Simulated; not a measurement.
# Settings and their price: generalised stacking fault on (111) (shuffle set) of a GaAs-GaSb solid solution (48 atoms)

The cell holds 48 atoms: 24 Ga, 10 Sb and 14 As. Its edges and angles: a = 8.267 Å, b = 7.159 Å, c = 20.540 Å, α = 90.0°, β = 80.3°, γ = 90.0°. It derives from GaAs and GaSb. Zinc-blende GaAs lattice (a = 5.8453 Å, the value set for the mixture), cell with z along [111], 2 x 1 x 2 periods; the third cell vector is tilted by 0.833 of 1/2[1-10] and lengthened by 0 Å, so the cell holds one fault (shuffle set); displaced by a Gaussian of 0.01 Å; 10 of 24 As sites given to Sb at random (lattice constant by Vegard's rule between GaAs and GaSb).

Geometry: as built.

Reference run: Kohn-Sham DFT, PBE, PAW (set soft_2), plane waves, cutoff 420 eV, k-mesh 2×2×1, fermi-dirac smearing of 0.05 eV.

| Quantity | Value |
| --- | --- |
| r.m.s. force component | 0.5162 eV/Å |
| pressure | 3.55 GPa |
| spacing of highest filled and lowest empty level | 0.0763 eV |
| SCF cycles | 8 |
| time | 39 s on 8 threads of Arm Neoverse V2, shared host |

Variants, in no order:
A. norm-conserving potentials (1143 eV)
B. support functions high
C. functional RPBE
D. cutoff 350 eV
E. cutoff 300 eV

**Question.** Rank the variants by how far their forces lie from the reference's, least first.

B, D, A, E, C.

```tsv
variant	Δ force, r.m.s. (meV/Å)	share of r.m.s. force (%)
B. support functions high	0.093	0.018
D. cutoff 350 eV	0.775	0.150
A. norm-conserving potentials (1143 eV)	2.04	0.394
E. cutoff 300 eV	3.83	0.741
C. functional RPBE	11.2	2.17
```

[Logs are printed without paths, hosts, clocks, repeated set-up lines and the standing remarks that a program may print on its own settings, such as how far it seeks lower states.]

[Hosts, paths, dates, database ids (printed as entryN), source tags and the programs' standing remarks are cut or masked in the printed files.]
